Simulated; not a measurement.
# 1T-MnSeTe monolayer in a perpendicular field, part 3 of 3

Aim: how the 1T-MnSeTe monolayer screens a field along its normal, and what the field does to its bands. A positive field points along +c.

Plane-wave DFT, PBE-D3(BJ), built-in PAW.

So far. Step 3 (Atoms held, field 0): The work function of the upper face is 5.09 eV. Step 4 (Atoms held, field 0.1 V/Å): The dipole is -0.00338 e·Å, 0.0350 e·Å from its value without field.

**5. Atoms held, field -0.1 V/Å**

The input, input.yaml:

```yaml
crystal:
  lattice:
    - [3.6163736014, 0.0, 0.0]
    - [-1.8081868007, 3.1318714084, 0.0]
    - [0.0, 0.0, 21.0750511801]
  atoms:
    - { symbol: Te, position: [0.6666666667, 0.3333333333, 0.4270452263], spin: -0.1 }
    - { symbol: Mn, position: [0.0, 0.0, 0.5092841714], spin: 2.98 }
    - { symbol: Se, position: [0.3333333333, 0.6666666667, 0.5729547737], spin: -0.06 }
magnetization:
  spin_polarized: true
kpoints:
  mp_grid: { grid: [18, 18, 1] }
  band_path:
    path: [[0, 0, 0], [0.5, 0, 0], [0.33333333, 0.33333333, 0], [0, 0, 0]]
    npoints: 16
hamiltonian:
  xc: pbe
  dispersion: d3bj
scf:
  occupations: { method: fermi_dirac, width: 0.02585 }
  convergence: { dr2_threshold: 1.0e-10 }
efield:
  axis: 3
  dipole_correction: true
  ramp_position: 0.97
  ramp_width: 0.06
  amplitude: -0.1
output:
  write_potential: true
  write_density: true
  volumetric_format: npy
```

Started as:

```sh
$ dft run input.yaml --threads 2 --pin off --max-ram 3072MiB --backend cpu --events-out ev --progress --plain --runs-dir out
```

Numbers of over 12 decimals in the logs are rounded to 6 here.

The log of the run:

```text
[...]
Crystal: 3 atoms, lattice volume = 238.696 Å³
Basis set: ecut = 420 eV, 4619 PW (Γ)
Bands: 31, of which v1, the nominal top of the filled ones, is band 24 counted from 1 (23 counted from 0)
Symmetry: 6 space group operations
k-points: 37 of 324 (time reversal used)
[...]
Starting moments: Σ|m| = 3.14 μB on 3 of 3 sites
[...]
k-point 1 ↑: bands = [... 20 lower, -3.0616, -2.8255, -1.5485, 0.0007, 0.1542, 1.4364, 1.6622, 3.5727, ... 3 higher]
  k-point 2 ↑: bands = [... 20 lower, -3.1009, -2.7974, -1.4923, -0.4639, 0.0154, 0.8218, 1.5380, 3.7752, ... 3 higher]
  k-point 36 ↓: bands = [... 20 lower, -2.6385, -2.5982, 0.4313, 0.5718, 0.5975, 1.1081, 1.6816, 4.6421, ... 3 higher]
[key lines of the parts left out:]
SCF converged after 12 iterations
Magnetization: 3.0095 μB (25.0047 up, 21.9953 down)
Free energy (F): -16349.806844 eV
Fermi energy:    -0.323963 eV
Dipole field:    D = -0.055675 V/Å  (p = -0.073441 e·Å, saw-weighted, corrected)
```

Elapsed: 16 s, on 2 threads of AMD EPYC 9R45, shared host; peak memory 0.96 GiB.

The dipole is -0.0734 e·Å, -0.0350 e·Å from its value without field.

**6. Response, atoms held**

This step: plane-wave DFT, PBE-D3(BJ), built-in PAW; response to a field along the normal, atoms held.

The dipoles give the slope, and the difference of two potentials shows where the field is screened.

Numbers from this step:

```yaml
equivalent_conductor_thickness_p_eps_0ae: 5.597 Å
distance_between_the_outer_atoms: 3.075 Å
```

Table of dipole of the cell by applied field:

```
applied field (V/Å)  dipole of the cell (e·Å)
            -0.1000                   -0.0734
             0.0000                   -0.0384
             0.1000                  -0.00338
```

The total moment stays at 3.01 μB for applied field from -0.1 to 0.1 V/Å.

Local field over the applied field, running mean. From the potentials at -0.1 and 0.1 V/Å; running mean over 2.5 Å. Local field over applied field against z:

```
z (Å)  local field over applied field
 4.10                           0.999
 4.54                           0.996
 4.98                           0.991
 5.42                           0.978
 5.85                           0.950
 6.29                           0.894
 6.73                           0.795
 7.17                           0.658
 7.61                           0.505
 8.05                           0.351
 8.49                           0.210
 8.93                           0.101
 9.37                          0.0443
 9.81                          0.0213
10.24                         0.00928
10.83                          0.0133
11.27                          0.0348
11.71                          0.0756
12.15                           0.157
12.59                           0.284
13.03                           0.437
13.46                           0.593
13.90                           0.741
14.34                           0.860
14.78                           0.934
15.22                           0.971
15.66                           0.988
16.10                           0.995
16.54                           0.998
16.98                           0.999
```

Electrons, planar mean, per unit field. Table of induced electron density by z:

```
z (Å)  induced electron density (e/Å³ per V/Å)
 4.10                                   6.5e-6
 4.39                                   1.2e-5
 4.83                                   3.2e-5
 5.12                                   5.8e-5
 5.56                                   1.4e-4
 5.85                                   2.5e-4
 6.15                                   4.3e-4
 6.59                                   9.2e-4
 6.88                                  0.00148
 7.17                                  0.00224
 7.61                                  0.00332
 7.90                                  0.00330
 8.34                                  0.00149
 8.63                                   8.4e-4
 8.93                                   7.3e-4
 9.37                                   4.2e-4
 9.66                                   3.3e-4
 9.95                                  -3.7e-4
10.39                                  -4.4e-4
10.68                                   2.5e-4
11.12                                   4.6e-4
11.42                                  -9.5e-5
11.71                                  -6.6e-4
12.15                                  -8.6e-4
12.44                                 -0.00136
12.73                                 -0.00256
13.17                                 -0.00352
13.46                                 -0.00289
13.90                                 -0.00159
14.20                                  -9.7e-4
14.49                                  -5.7e-4
14.93                                  -2.4e-4
15.22                                  -1.3e-4
15.51                                  -7.3e-5
15.95                                  -2.8e-5
16.25                                  -1.5e-5
16.68                                  -5.6e-6
16.98                                  -2.9e-6
```

By hand: between -0.1 and 0.1 V/Å the dipole changes by 0.07007 e·Å, a slope of 0.3503 e·Å²/V. A perfect conductor of thickness t has p = ε₀AEt, so t = 180.95 × 0.3503 / 11.326 = 5.60 Å (e/ε₀ = 180.95 V·Å, A in Å²).

The induced dipole is that of a conductor 5.60 Å thick.

**7. Summary of results**

```json
{
 "gap without field": "none",
 "work function, upper face": "5.09 eV",
 "step between the vacuum levels": "0.614 eV",
 "equivalent conductor thickness, atoms held": "5.60 Å"
}
```

**Reading.** The induced dipole equals that of a perfect conductor 5.60 Å thick, while the outer atoms lie 3.08 Å apart. The two faces differ: the vacuum level above lies 0.61 eV higher than the one below. There is no gap over 0.03 eV, with or without the field. For an open d or f shell that can be the fault of a semilocal functional without a Hubbard term. The magnetic order is the one reached from the typed start; other orders were not compared. Spin-orbit coupling is left out, which matters for the bands of elements this heavy.

[Logs are printed without paths, hosts, clocks, repeated set-up lines and the standing remarks that a program may print on its own settings, such as how far it seeks lower states.]

[Hosts, paths, dates, database ids (printed as entryN), source tags and the programs' standing remarks are cut or masked in the printed files.]

[Maps of the electrostatic potential energy from the program leave out the sawtooth potential of an applied field or a dipole correction, so their vacuum need not be flat; planar profiles and work functions include it.]
